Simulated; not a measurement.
Computed results, one entry a study.

## NaAlTeO (built on the sites of a database entry of NaAlO2): relaxing the cell for a phonon run

The structure is trigonal, space group R3m (No. 160). The conventional cell has a = 3.399 Å, b = 3.399 Å, c = 20.791 Å, α = 90.00°, β = 90.00°, γ = 120.00°. Nearest to Na lie 3 O at 2.58 Å and 3 Al at 3.17 Å and 3 Te at 3.19 Å. Nearest to Al lie 3 O at 2.13 Å and 3 Te at 2.74 Å. Nearest to Te lie 3 Al at 2.74 Å and 3 Na at 3.19 Å. Nearest to O lie 3 Al at 2.13 Å and 3 Na at 2.58 Å. Farther neighbours and most contacts between anions are not listed.

```yaml
method: DFT PBEsol, scalar-relativistic, plane waves, PAW
program: unnamed code
settings_of_one_run: cutoff 420 eV, 12×12×12 k-mesh, Methfessel-Paxton occupations, smearing width 0.15 eV
cost: 4 runs, 2.1 min in all on 4 threads of Arm Neoverse V2, shared host (the runs of this entry)
notes: The structure was built from a prototype and need not be the compound’s stable phase. Spin-orbit coupling is left out, which can matter for the heavy elements here. The starting cell was built on a prototype and not taken from a measurement, so the phase need not exist.
space_group_after_relaxation_within_0p01_a: R3m
lattice_constant_a: 3.399 Å
lattice_constant_b: 3.399 Å
lattice_constant_c: 20.791 Å
volume_per_atom: 17.3 Å³
```

The largest force component left is 0.15 meV/Å and the pressure is 0.000 GPa, within the tolerances set. The cell now holds 17.34 Å³/atom. The relaxation keeps the symmetry of its start, so it says nothing on stability against lower symmetry.

[Logs are printed without paths, hosts, clocks, repeated set-up lines and the standing remarks that a program may print on its own settings, such as how far it seeks lower states.]

[Hosts, paths, dates, database ids (printed as entryN), source tags and the programs' standing remarks are cut or masked in the printed files.]
